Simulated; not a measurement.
Records of electronic-structure calculations.

**Relaxing twisted graphene monolayer on bilayer, 87.80° (78 atoms)**

The cell holds 78 atoms: 78 C. Cell: a = 8.870 Å, b = 8.870 Å, c = 20.690 Å, α = 90.0°, β = 90.0°, γ = 120.0°. It derives from C (graphene). graphene (a = 2.46 A) under graphene (a = 2.46 A), monolayer on bilayer, commensurate cell of 13 unit cells a layer, twist 87.80 deg; facing atoms 3.32, 3.37 A apart; 14 A of vacuum; minimised with a classical potential; then relaxed. Regions: layer 1, 26 atoms (26 C); layer 2, 26 atoms (26 C); layer 3, 26 atoms (26 C). Vacuum lies along c.

- method: Kohn-Sham DFT, LDA, PAW (set soft_2), plane waves
- program: unnamed code
- settings of one run: cutoff 420 eV, 3×3×1 k-mesh, Fermi-Dirac occupations, smearing width 0.05 eV, threads 4, repeats 1×1×1
- cost: 3 runs, 3.5 min in all on 4 threads of Arm Neoverse V2, shared host (the runs of this entry)
- notes: The program’s warnings: structure snapped to symmetry and xc potential rough in thin density. The functional has no dispersion term, which matters for the binding between molecules or layers, where LDA binds through overlap of densities alone.
- energy change in the relaxation: -0.197 meV/atom
- r.m.s. displacement: 0.039 Å
- largest displacement: 0.054 Å
- free energy per atom: -242.9689 eV/atom
- r.m.s. force component: 0.00482 eV/Å
- potential in mid-vacuum, over the Fermi level: 4.58 eV
- wall time of the 3 DFT runs: 3.5 min

Relaxation lowers the energy by 0.197 meV/atom and moves atoms by 0.039 Å r.m.s.; the r.m.s. force component goes from 0.018 to 0.0048 eV/Å. By the final cutoffs no bond was broken or made. From the first step to the last the energy fell by 0.015 eV, and the largest move was 0.05 Å (C2, with 12 other atoms within 2 % of it).

[Hosts, paths, dates, database ids (printed as entryN), source tags and the programs' standing remarks are cut or masked in the printed files.]
